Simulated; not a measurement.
# What other settings do to the phonons of BaTiO3 (model cell, started as cubic perovskite with Ti in the octahedra)

Aim: a phonon run on BaTiO3 (model cell, started as cubic perovskite with Ti in the octahedra) at the usual settings, then tests of other inputs against it.

Method: DFT PBEsol, scalar-relativistic, plane waves, PAW; PAW set soft_1.

**1. Set-up**

The structure is cubic, space group Pm-3m (No. 221). The conventional cell has a = 3.970 Å, b = 3.970 Å, c = 3.970 Å, α = 90.00°, β = 90.00°, γ = 90.00°. Ba has 12 O at 2.81 Å nearest. Nearest to Ti lie 6 O at 1.99 Å. O has 2 Ti at 1.99 Å and 4 Ba at 2.81 Å nearest. Farther neighbours and most contacts between anions are not listed.

**2. Zone-centre response**

The cell comes from relaxations at this level that are not shown. The zone centre comes first: it holds the modes that light can see, as far as symmetry allows. The response to a homogeneous field gives the Born charges and the dielectric tensor.

Input file input.yaml:

```yaml
crystal:
  lattice:
    - [3.9701498195, 0.0, 0.0]
    - [0.0, 3.9701498195, 0.0]
    - [0.0, 0.0, 3.9701498195]
  atoms:
    - { symbol: Ba, position: [0.0, 0.0, 0.0] }
    - { symbol: Ti, position: [0.5, 0.5, 0.5] }
    - { symbol: O, position: [0.5, 0.5, 0.0] }
    - { symbol: O, position: [0.5, 0.0, 0.5] }
    - { symbol: O, position: [0.0, 0.5, 0.5] }
kpoints:
  mp_grid: { grid: [8, 8, 8] }
hamiltonian:
  xc: pbesol
  pseudopotentials: { kind: paw, paw: { folder: soft_1 }, xc_functional: pbe }
scf:
  occupations: { method: fixed }
output:
  eigenvalues: true
phonons:
  method: dfpt
  dielectric: true
  rigid_motions: translations
```

The run is started by

```
> dft run input.yaml --threads 4 --pin off --max-ram 16384MiB --backend cpu --events-out ev --progress --plain --runs-dir out
```

Numbers of over 12 decimals in the logs are rounded to 6 here.

Output:

```text
Engine: dft, aarch64-unknown-linux-gnu
Pseudopotentials: kind: paw
Pseudopotential: Ba, paw, valence charge 10, recommended cutoff 420 eV (normal), soft_1/Ba.paw
Pseudopotential: Ti, paw, valence charge 12, recommended cutoff 420 eV (normal), soft_1/Ti.paw
Pseudopotential: O, paw, valence charge 6, recommended cutoff 420 eV (normal), soft_1/O.paw
Functional definition: PBEsol
  exchange = pbesol_x
  correlation = pbesol_c
Crystal: 5 atoms, lattice volume = 62.578 Å³
Basis set: ecut = 420 eV, 1237 PW (Γ), exchange–correlation on 54×54×54 points (8 copies of the dense FFT grid, shifted against one another)
Bands: 25, of which v1, the nominal top of the filled ones, is band 20 counted from 1 (19 counted from 0)
Symmetry: 48 space group operations
k-points: 170 of 512 (irreducible under 2 space group operations, time reversal used)
Non-local potential: Ba, projectors of the file, l = 0: 3, l = 1: 2, l = 2: 2, l = 3: 2
Non-local potential: Ti, projectors of the file, l = 0: 3, l = 1: 2, l = 2: 3, l = 3: 1
Non-local potential: O, projectors of the file, l = 0: 2, l = 1: 2, l = 2: 1
PAW form: soft (Blöchl's): semilocal exchange-correlation on the pseudo side does not see the compensation charge
PAW frozen core: Ba, regenerated for the run's functional, and the local potential with it (the file was generated under x = pbe(κ = 0.804, μ = 0.219515), c = pbe(β = 0.066725))
PAW frozen core: Ti, regenerated for the run's functional, and the local potential with it (the file was generated under x = pbe(κ = 0.804, μ = 0.219515), c = pbe(β = 0.066725))
PAW frozen core: O, regenerated for the run's functional, and the local potential with it (the file was generated under x = pbe(κ = 0.804, μ = 0.219515), c = pbe(β = 0.066725))
PAW one-centre angular grid: Ba, 194 points (default); XC on 64 Gauss nodes
PAW one-centre angular grid: Ti, 590 points (default); XC on 64 Gauss nodes
PAW one-centre angular grid: O, 110 points (default); XC on 64 Gauss nodes
Initial density: superposition of atomic densities (chi_scale 0.1, normalization cell, long waves kept (reshape's long-wave potential 0.00 eV rms))
Initial wavefunctions: pseudopotential atomic-orbital guess
Functional: x = pbesol(κ = 0.804, μ = 0.123457), c = pbesol(β = 0.046)
SCF iter   1: F=—  HF=-10028.074330 eV  |F-HF|=—  |Δ(HF+E_count)|=         —  Δρ=5.64e-2  dr2=2.12e0  ethr=3.10e-3  ⟨swp⟩=4.6  Hψ=16392  notcnv=0  defer=393
preconditioner: auto → Resta (q_TF=auto, 2.532 Å⁻¹)  ε∞=5.9  [insulator: Δε(μ)=2.222 eV  Ē_g=11.632 eV  n_scr=18 (ndim 8)  ℏωp=25.7 eV  f_vac=0.000  ε∞_Penn≈5.9]
SCF iter   2: F=—  HF=-10027.687004 eV  |F-HF|=—  |Δ(HF+E_count)|=   3.87e-1  Δρ=2.34e-2  dr2=4.49e-1  ethr=3.10e-3  ⟨swp⟩=2.7  Hψ=8163  notcnv=0  defer=184
SCF iter   3: F=—  HF=-10027.628889 eV  |F-HF|=—  |Δ(HF+E_count)|=   5.81e-2  Δρ=8.74e-3  dr2=4.90e-2  ethr=1.12e-3  ⟨swp⟩=2.0  Hψ=6920  notcnv=0  defer=346
SCF iter   4: F=—  HF=-10027.632290 eV  |F-HF|=—  |Δ(HF+E_count)|=   3.40e-3  Δρ=9.80e-3  dr2=5.97e-2  ethr=1.22e-4  ⟨swp⟩=2.4  Hψ=7965  notcnv=0  defer=358
SCF iter   5: F=—  HF=-10027.621995 eV  |F-HF|=—  |Δ(HF+E_count)|=   1.03e-2  Δρ=1.41e-3  dr2=8.98e-4  ethr=1.22e-4  ⟨swp⟩=2.0  Hψ=6462  notcnv=0  defer=389
SCF iter   6: F=—  HF=-10027.622449 eV  |F-HF|=—  |Δ(HF+E_count)|=   4.54e-4  Δρ=1.88e-4  dr2=2.15e-5  ethr=2.25e-6  ⟨swp⟩=2.1  Hψ=6892  notcnv=0  defer=492
SCF iter   7: F=—  HF=-10027.622460 eV  |F-HF|=—  |Δ(HF+E_count)|=   1.12e-5  Δρ=6.07e-5  dr2=2.02e-6  ethr=5.38e-8  ⟨swp⟩=2.0  Hψ=6576  notcnv=0  defer=179
SCF iter   8: F=—  HF=-10027.622460 eV  |F-HF|=—  |Δ(HF+E_count)|=   4.89e-7  Δρ=9.47e-6  dr2=5.03e-8  ethr=5.06e-9  ⟨swp⟩=2.3  Hψ=6565  notcnv=0  defer=170
SCF iter   9: F=—  HF=-10027.622460 eV  |F-HF|=—  |Δ(HF+E_count)|=   2.27e-8  Δρ=1.97e-6  dr2=2.84e-9  ethr=1.26e-10  ⟨swp⟩=2.1  Hψ=7131  notcnv=0  defer=170
SCF iter  10: F=—  HF=-10027.622460 eV  |F-HF|=—  |Δ(HF+E_count)|=  4.00e-10  Δρ=4.10e-7  dr2=1.06e-10  ethr=7.09e-12  ⟨swp⟩=2.7  Hψ=7510  notcnv=0  defer=170
SCF iter  11: F=-10027.622460 eV  HF=-10027.622460 eV  |F-HF|=1.82e-12  |Δ(HF+E_count)|=  5.46e-12  Δρ=6.70e-8  dr2=2.69e-12  ethr=1.00e-12  ⟨swp⟩=10.8  Hψ=24779  notcnv=0
SCF 1 converged in 11 iterations: F = -10027.622460 eV  dr2 = 2.69e-12
  greatest PAW one-centre occupation: 0.998 electrons in one spin orbital (limit 2), on the Ti atom at site 1 (counted from 0), in its partial waves of l = 0
DFPT response loops at Γ: preconditioner auto → none (the input reference at scf.mixing.eps_inf says where Resta's filter doesn't serve); β = 0.50; Broyden in place of MSR1
── the response to a field inside a basis, on 8×8×8 k-points: an SCF that follows is theirs, and a resumed run solves both again ──
Bands: 21, of which v1, the nominal top of the filled ones, is band 20 counted from 1 (19 counted from 0)
k-points: 20 of 512
Initial density: handed on by an earlier stage of this run
Initial wavefunctions: pseudopotential atomic-orbital guess (no wavefunctions were taken with the density)
Eigensolver: Dense (20 Hₖ)
SCF iter   1: F=—  HF=-10027.614145 eV  |F-HF|=—  |Δ(HF+E_count)|=         —  Δρ=3.08e-4  dr2=1.29e-5  ethr=1.00e-1
preconditioner: auto → Resta (q_TF=auto, 2.532 Å⁻¹)  ε∞=7.3  [insulator: Δε(μ)=2.021 eV  Ē_g=10.596 eV  n_scr=18 (ndim 8)  ℏωp=26.6 eV  f_vac=0.000  ε∞_Penn≈7.3]
SCF iter   2: F=—  HF=-10027.614145 eV  |F-HF|=—  |Δ(HF+E_count)|=   7.91e-9  Δρ=1.38e-4  dr2=6.65e-6  ethr=3.21e-8
SCF iter   3: F=—  HF=-10027.614145 eV  |F-HF|=—  |Δ(HF+E_count)|=   9.51e-8  Δρ=7.80e-5  dr2=1.25e-6  ethr=1.66e-8
SCF iter   4: F=-10027.614145 eV  HF=-10027.614145 eV  |F-HF|=2.26e-8  |Δ(HF+E_count)|=   4.69e-8  Δρ=1.13e-5  dr2=6.64e-8  ethr=3.12e-9
SCF 1 converged in 4 iterations: F = -10027.614145 eV  dr2 = 6.64e-8
DFPT response loops at Γ: mixed as the last ones told, above
SCF converged after 11 iterations
Free energy (F): -10027.622460 eV
Harris-Foulkes:  -10027.622460 eV  (|F-HF|=1.82e-12)
Internal energy: -10027.622460 eV  (E = F + TS)
E sigma→0 (E₀):  -10027.622460 eV
Fermi energy:    10.471432 eV
--- Per-component energies (eV) ---
  E_band       = -131.058694
  E_kinetic    = 945.867596
  E_local      = -2139.799684  (includes V_loc(G=0)·N_el)
  E_nonlocal   = 310.760499
  E_hartree    = 821.911241
  E_xc         = -527.765352
  E_vxc        = -550.532329  (∫ρ·V_xc dr)
  E_paw        = -6595.139449  (= ΣΔE_a)
  E_vpaw       = -341.179415  (= ΣTr[D̂ρ^β])
  E_aug_tail   = 0.002221  (compensation charges beyond the density's cutoff)
  E_ewald      = -2843.856218
  E_core_change = 0.396686  (= ΣΔE_core)
  E_smearing   = -0.000000  (= −TS)
  E_closure    = 0.000000  (closes the sum)
  Σ components = -10027.622460   (vs F -10027.622460, Δ=0.00e0)
--- Band table (eV; the first three rows and the last of 170) ---
  k-point 0: bands = [... 16 lower, 9.3053, 10.4000, 10.4000, 10.4000, 12.2916, 12.2916, 12.2916, 14.6519, ... 1 higher]
  k-point 1: bands = [... 16 lower, 9.1666, 9.9915, 10.2784, 10.2784, 12.3116, 12.6274, 12.6274, 14.6536, ... 1 higher]
  k-point 2: bands = [... 16 lower, 8.8657, 9.2606, 10.0533, 10.0533, 12.3609, 13.3059, 13.3059, 14.6564, ... 1 higher]
  k-point 169: bands = [... 16 lower, 8.1407, 10.4714, 10.4714, 10.4714, 14.8521, 14.8521, 14.8521, 17.3389, ... 1 higher]
--- Phonons (Γ-DFPT): 4 representative perturbations + reference, on 170 of 512 k-points (Σ response iterations 12) ---
  k mesh reduced under 2 symmetry operations, with k and −k counted as one. Each operation leaves every solved perturbation unchanged. A smaller set is not considered because the run solves the response to a homogeneous field
  ASR residual: 1.238e-4 → 0.000e0 eV/Å²; symmetrization residual: 2.692e-5 eV/Å²
  ASR residual per site (eV/Å²): 6.65e-7 1.24e-4 9.62e-5 9.62e-5 9.62e-5
  Γ frequencies (cm⁻¹): -187.83 -187.83 -187.83 0.00 0.00 0.00 172.22 172.22 172.22 280.11 280.11 280.11 466.98 466.98 466.98
  ε∞ (high-frequency dielectric tensor):
        6.728571    -0.000000     0.000000
       -0.000000     6.728571     0.000000
        0.000000     0.000000     6.728571
  softest optical mode at Γ: -187.83 cm⁻¹; the repairs (sum rule, projections) moved no ω² at Γ by more than (2.91 cm⁻¹)²
  Born effective charges Z* (e; rows j = field, columns β = displacement):
    site 0:
         2.77751    0.00000    0.00000
         0.00000    2.77751    0.00000
         0.00000    0.00000    2.77751
    site 1:
         7.34186    0.00000    0.00000
        -0.00000    7.34186    0.00000
        -0.00000    0.00000    7.34186
    site 2:
        -2.15700   -0.00000    0.00000
        -0.00000   -2.15700    0.00000
         0.00000    0.00000   -5.80536
    site 3:
        -2.15700   -0.00000    0.00000
         0.00000   -5.80536    0.00000
        -0.00000    0.00000   -2.15700
    site 4:
        -5.80536   -0.00000    0.00000
         0.00000   -2.15700    0.00000
         0.00000    0.00000   -2.15700
  Z* charge neutrality: 2.498e-3 e pre-enforcement
  solved inside a basis spanned on kpoints, on 8×8×8 k-points, its susceptibility summed on 12×12×12: ε∞ is read to err by 2.0e-2, Z* by 3.0e-2 e (field_mesh: kpoints solves on kpoints); Z* is corrected for what the basis lacks
  optical modes at Γ without the LO–TO term, one row a degenerate level:
      ω (cm⁻¹)  modes    IR ((D/Å)²/amu)
       -187.83      3           253.1701
        172.22      3             6.5486
        280.11      3             0.0000
        466.98      3             8.1616
  optical modes at Γ + LO–TO along q̂ = [1.0000, 0.0000, 0.0000]:
      ω (cm⁻¹)  modes    IR ((D/Å)²/amu)
       -187.83      2           168.7801
        166.51      1             0.0645
        172.22      2             4.3657
        280.11      3             0.0000
        449.59      1             3.1735
        466.98      2             5.4410
        659.47      1            86.0554
  optical modes at Γ + LO–TO along q̂ = [0.0000, 1.0000, 0.0000]:
      ω (cm⁻¹)  modes    IR ((D/Å)²/amu)
       -187.83      2           168.7801
        166.51      1             0.0645
        172.22      2             4.3657
        280.11      3             0.0000
        449.59      1             3.1735
        466.98      2             5.4410
        659.47      1            86.0554
  optical modes at Γ + LO–TO along q̂ = [0.0000, 0.0000, 1.0000]:
      ω (cm⁻¹)  modes    IR ((D/Å)²/amu)
       -187.83      2           168.7801
        166.51      1             0.0645
        172.22      2             4.3657
        280.11      3             0.0000
        449.59      1             3.1735
        466.98      2             5.4410
        659.47      1            86.0554
```

Run time: 64 s. Hardware: 4 threads of Arm Neoverse V1, shared host; peak memory 1.3 GiB; 4 min of CPU time.

The column dr2 measures how far the density is from self-consistency, as an energy; F and HF (Harris–Foulkes) agree once it is small.

This step gave:

| Property | Result |
| --- | --- |
| gap on the k-mesh | 1.820 eV |
| volume per atom | 12.52 Å³ |
| sum-rule residual before enforcement | 1.24e-4 eV/Å² |
| miss of the charge sum rule | 0.002498 e |
| estimated error of the dielectric tensor | 0.02037 |
| estimated error of the Born charges | 0.03000 e |
| point group | m-3m |
| highest optical mode at the zone centre (no LO-TO term) | 467.0 cm⁻¹ |
| lowest optical zone-centre mode | -187.8 cm⁻¹ |
| mean high-frequency dielectric constant | 6.729 |
| largest Born charge (third of the trace) | 7.342 e |
| top of the zone-centre spectrum with the field | 659.5 cm⁻¹ |

Without the LO-TO term. Patterns of degenerate modes are one choice out of their space. The modes at Γ (shares of kinetic energy by element, %) (negative means imaginary):

```csv
mode,frequency (cm⁻¹),symmetry,Ba %,Ti %,O %
1,-187.8,T1u,0,46,54
2,-187.8,T1u,0,46,54
3,-187.8,T1u,0,46,54
4,0.0,acoustic,59,21,21
5,0.0,acoustic,59,21,21
6,0.0,acoustic,59,21,21
7,172.2,T1u,41,31,28
8,172.2,T1u,41,31,28
9,172.2,T1u,41,31,28
10,280.1,T2u,0,0,100
11,280.1,T2u,0,0,100
12,280.1,T2u,0,0,100
13,467.0,T1u,0,3,97
14,467.0,T1u,0,3,97
15,467.0,T1u,0,3,97
```

Displacements in mode 2 (-187.8 cm⁻¹), the largest set to 1:
```
Ba1  0.00  0.00  0.01
Ti2 -0.01 -0.07  0.67
O3   0.01  0.06 -1.00
O4   0.01  0.10 -0.54
O5   0.02  0.06 -0.54
```

Displacements in mode 15 (467.0 cm⁻¹), the largest set to 1:
```
Ba1  0.00  0.00 -0.01
Ti2  0.00 -0.04  0.14
O3   0.00  0.20  1.00
O4   0.00 -0.30 -0.67
O5   0.00  0.20 -0.67
```

Before it was imposed, the acoustic sum rule was missed by 1.2e-4 eV/Å² and the charge sum rule by 0.0025 e. Small misses are needed for a sound result but don't prove that mesh and cutoff are converged. The lowest optical mode is imaginary, 187.8i cm⁻¹, so the energy falls along it.

**3. Phonons on a q mesh**

Stability and thermal properties need the whole zone. Linear response on a 4×4×4 q mesh gives force constants as far as a supercell of that size would, and the tensors from the zone-centre run are typed in so that the long-range dipole term is interpolated apart.

input.yaml, the sections that differ from step 2:

```yaml
phonons:
  method: dfpt
  qmesh: [4, 4, 4]
  temperatures: { t_max: 1000, t_step: 50 }
  qpath:
    path:
      - [[0.0, 0.0, 0.0], [0.0, 0.5, 0.0], [0.5, 0.5, 0.0], [0.0, 0.0, 0.0], [0.5, 0.5, 0.5], [0.0, 0.5, 0.0]]
      - [[0.5, 0.5, 0.5], [0.5, 0.5, 0.0]]
    npoints: 10
  non_analytic_term:
    high_frequency_dielectric_tensor: [[6.7286, 0.0, 0.0], [0.0, 6.7286, 0.0], [0.0, 0.0, 6.7286]]
    born_effective_charges:
      - { species: Ba, tensor: [[2.7775, 0.0, 0.0], [0.0, 2.7775, 0.0], [0.0, 0.0, 2.7775]] }
      - { species: Ti, tensor: [[7.3419, 0.0, 0.0], [0.0, 7.3419, 0.0], [0.0, 0.0, 7.3419]] }
      - { species: O, tensor: [[-2.157, 0.0, 0.0], [0.0, -2.157, 0.0], [0.0, 0.0, -5.8054]] }
      - { species: O, tensor: [[-2.157, 0.0, 0.0], [0.0, -5.8054, 0.0], [0.0, 0.0, -2.157]] }
      - { species: O, tensor: [[-5.8054, 0.0, 0.0], [0.0, -2.157, 0.0], [0.0, 0.0, -2.157]] }
    source: "zone-centre run at this cell"
# crystal, kpoints, hamiltonian, scf, output: as in step 2
```

Output:

```text
[...]
Crystal: 5 atoms, lattice volume = 62.578 Å³
Basis set: ecut = 420 eV, 1237 PW (Γ), exchange–correlation on 54×54×54 points (8 copies of the dense FFT grid, shifted against one another)
Bands: 25, of which v1, the nominal top of the filled ones, is band 20 counted from 1 (19 counted from 0)
Symmetry: 48 space group operations
k-points: 35 of 512
[...]
SCF iter   1: F=—  HF=-10028.074330 eV  |F-HF|=—  |Δ(HF+E_count)|=         —  Δρ=5.64e-2  dr2=2.12e0  ethr=3.10e-3  ⟨swp⟩=4.6  Hψ=3362  notcnv=0  defer=80
[...]
SCF iter  11: F=-10027.622460 eV  HF=-10027.622460 eV  |F-HF|=0.00e0  |Δ(HF+E_count)|=  3.64e-12  Δρ=6.69e-8  dr2=2.64e-12  ethr=1.00e-12  ⟨swp⟩=10.7  Hψ=5077  notcnv=0
SCF 1 converged in 11 iterations: F = -10027.622460 eV  dr2 = 2.64e-12
[...]
NSCF: frozen V_eff on 35 k-points
[...]
DFPT response loops at q = (0, 0, 0) (fractional): preconditioner auto → none (the input reference at scf.mixing.eps_inf says where Resta's filter doesn't serve); β = 0.50; Broyden in place of MSR1
[...]
SCF converged after 11 iterations
Free energy (F): -10027.622460 eV
[...]
Internal energy: -10027.622460 eV  (E = F + TS)
E sigma→0 (E₀):  -10027.622460 eV
Fermi energy:    10.471432 eV
[...]
--- Band table (eV; the first three rows and the last of 35) ---
  k-point 0: bands = [... 16 lower, 9.3053, 10.4000, 10.4000, 10.4000, 12.2916, 12.2916, 12.2916, 14.6519, ... 1 higher]
  k-point 1: bands = [... 16 lower, 9.1666, 9.9915, 10.2784, 10.2784, 12.3116, 12.6274, 12.6274, 14.6536, ... 1 higher]
  k-point 2: bands = [... 16 lower, 8.8657, 9.2606, 10.0533, 10.0533, 12.3609, 13.3059, 13.3059, 14.6564, ... 1 higher]
  k-point 34: bands = [... 16 lower, 8.1407, 10.4714, 10.4714, 10.4714, 14.8521, 14.8521, 14.8521, 17.3389, ... 1 higher]
--- Phonons (Γ-DFPT): 4 representative perturbations + reference (Σ response iterations 12) ---
  ASR residual: 1.170e-4 → 0.000e0 eV/Å²; symmetrization residual: 4.756e-6 eV/Å²
  ASR residual per site (eV/Å²): 1.70e-5 9.22e-5 1.17e-4 1.17e-4 1.17e-4
[...]
--- Phonons (arbitrary-q DFPT): 10 irreducible q on the 4×4×4 mesh ---
  q = [0.0000, 0.0000, 0.0000] (star 1, of the zone-centre solve; hermiticity 1.54e-6, symmetrization 4.66e-13): -187.83 -187.83 -187.83 -0.00 -0.00 -0.00 172.22 172.22 172.22 280.11 280.11 280.11 466.98 466.98 466.98
  q = [0.0000, 0.0000, 0.2500] (star 6, 9 solved perturbations in 1560 linear systems a pass and spin channel, the states on 200 of 512 k-point pairs; hermiticity 1.71e-7, symmetrization 4.98e-14): -164.86 -164.86 83.58 83.58 116.94 181.23 181.23 227.57 303.64 303.65 303.65 453.41 453.41 482.96 664.63
[...]
q = [0.0000, 0.2500, -0.5000] (star 12, 15 solved perturbations on 200 of 512 k-point pairs; hermiticity 3.58e-7, symmetrization 3.56e-14): -132.14 106.93 107.37 109.27 237.25 249.71 255.77 288.66 308.58 339.38 394.42 412.94 438.82 499.44 693.02
[...]
sum rule: each row above includes the acoustic sum rule's correction from the zone centre's row sums; it moved no ω² by more than (1.41 cm⁻¹)²
  mesh force constants: q→R imaginary residual 2.40e-18; ASR residual 1.170e-4 → 0.000e0 eV/Å²; symmetrization residual 7.105e-15 eV/Å²
  interpolated dispersion: 63 rows × 15 modes
  density of states and harmonic sums: on the 16×16×16 q-mesh, interpolated from the force constants of a 4×4×4 supercell (with the dipole–dipole term of supplied tensors)
  largest difference from the sums on the solved wave vectors: F 5.51e-2 eV, S 7.07e-5 and C_V 2.07e-5 eV/K
  zero-point energy: 0.273456 eV/cell   skipped modes (ω ≤ 0): 121, of them read as no rigid motion or as one in doubt: 118 (6.157e-1 modes/cell left out, lowest -187.83 cm⁻¹)   left out of the sums: 4.11e-2 of the cell's modes: C_V's classical limit lies that fraction below 3 k_B per atom; for a crystal, a wire or a layer, F and S can be off by more, and a phonons.interpolated_qmesh denser along its periods is the remedy for the sampling
```

The job ended after 12 min (4 threads; peak memory 2.2 GiB).

Numbers from this step:

```yaml
sum_rule_residual_before_enforcement: 1.17e-4 eV/Å²
lowest_frequency_on_the_path: -187.8 cm⁻¹
highest_frequency_on_the_path_or_at_a_solved_wavevector: 749.4 cm⁻¹
lowest_mode_on_the_q_mesh_acoustic_modes_at_gamma_apart: -187.8 cm⁻¹
```

Frequencies (cm⁻¹) solved at each irreducible wavevector; negative means imaginary. Frequencies by wavevector, by row:

```
q in reciprocal lattice units  star  mode 1  mode 2  mode 3  mode 4  mode 13  mode 14  mode 15
                        0 0 0     1  -187.8  -187.8  -187.8       0      467      467      467
                     0 0 0.25     6  -164.9  -164.9    83.6    83.6    453.4      483    664.6
                     0 0 -0.5     3    -150    -150   107.8   107.8    434.2    520.9    657.6
                  0 0.25 0.25    12  -144.3    83.3   102.2   121.3    457.1    481.5      688
                  0 0.25 -0.5    12  -132.1   106.9   107.4   109.3    438.8    499.4      693
                  0 -0.5 -0.5     3    -123   106.9   107.8   107.8    440.2    463.5    714.2
               0.25 0.25 0.25     8   102.4   102.4   109.6   210.6    442.4      472    710.9
               0.25 0.25 -0.5    12   106.6   109.7   120.3   219.2    427.6    478.1    719.6
               0.25 -0.5 -0.5     6   119.9     120     120   190.6    430.4      443    735.5
               -0.5 -0.5 -0.5     1   131.5   131.5   131.5   177.8    420.3    420.3    749.4
```

Symmetry leaves 10 wavevectors to solve. The lowest mode among them, the acoustic zeros apart, lies at Γ and is imaginary, 187.8i cm⁻¹, so the energy falls along it.

[end of part 1 of 2]

[Logs are printed without paths, hosts, clocks, repeated set-up lines and the standing remarks that a program may print on its own settings, such as how far it seeks lower states.]

[Hosts, paths, dates, database ids (printed as entryN), source tags and the programs' standing remarks are cut or masked in the printed files.]
